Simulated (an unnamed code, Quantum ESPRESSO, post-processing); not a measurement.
Computed results, one entry a study.

vacuum gap of 6.0 Å between two Pt(111) faces: ballistic transmission. The cell holds 18 atoms: 18 Pt. Its edges and angles: a = 2.807 Å, b = 2.807 Å, c = 44.965 Å, α = 90.0°, β = 90.0°, γ = 60.0°. It derives from Pt. Regions: left lead, 9 atoms (9 Pt); right lead, 9 atoms (9 Pt). The structure is stacked along c, and the current runs across the ab planes. The calculation used plane-wave DFT, PBEsol, GBRV ultrasoft pseudopotentials (and 3 further levels or steps) in Quantum ESPRESSO 7.5, the unnamed code and post-processing, with cutoff 40 Ry, smearing, Marzari-Vanderbilt smearing, smearing width 0.01 Ry, SCF threshold 1.00e-7 Ry, gbrv-pbesol-1.5 potentials, 10×10×1 k-mesh, mpi ranks 4, pools 4, omp threads 1 in one of its runs. The conductance from T at the Fermi level, a cell (G₀ = 2e²/h) is 0.00294 G₀, the conductance per area is 3.33 S/μm² and the lead channels per spin are 1.87. The the same conductance by the unnamed code is 0.00289 G₀. The junction conducts 0.00294 G₀ a cell at the Fermi level (PBEsol, GBRV ultrasoft). At the Fermi level the junction passes 0.16 % of what the leads offer, the tunnelling regime. The program's warnings: large negative density. Points with over 2.5 times the mean carry 54 % of T, so the mean leans on few points, and the mesh was not tested. The geometry is as built, not relaxed, and the leads are short. Semilocal functionals lack the image potential in a vacuum gap. Spin-orbit coupling is left out; depending on the atoms that carry the levels of interest, it can split and shift them by tenths of an eV to an eV or more.

Measured cost of this study's runs, whether or not they are used above (PBEsol, Pt, 18 atoms), on shared hosts:

| program | run | k-mesh | cutoff | hardware | wall time |
| --- | --- | --- | --- | --- | --- |
| unnamed code | SCF and transmission | 10×10×1 | 420 eV | 4 threads of Arm Neoverse V2 | 23 s |

Each time is that of one step. Some steps read the files of earlier runs, which need not all be listed here.

[Hosts, paths, dates, database ids (printed as entryN), source tags and the programs' standing remarks are cut or masked in the printed files.]

[Maps of the electrostatic potential energy from the unnamed code leave out the sawtooth potential of an applied field or a dipole correction, so their vacuum need not be flat; planar profiles and work functions include it.]
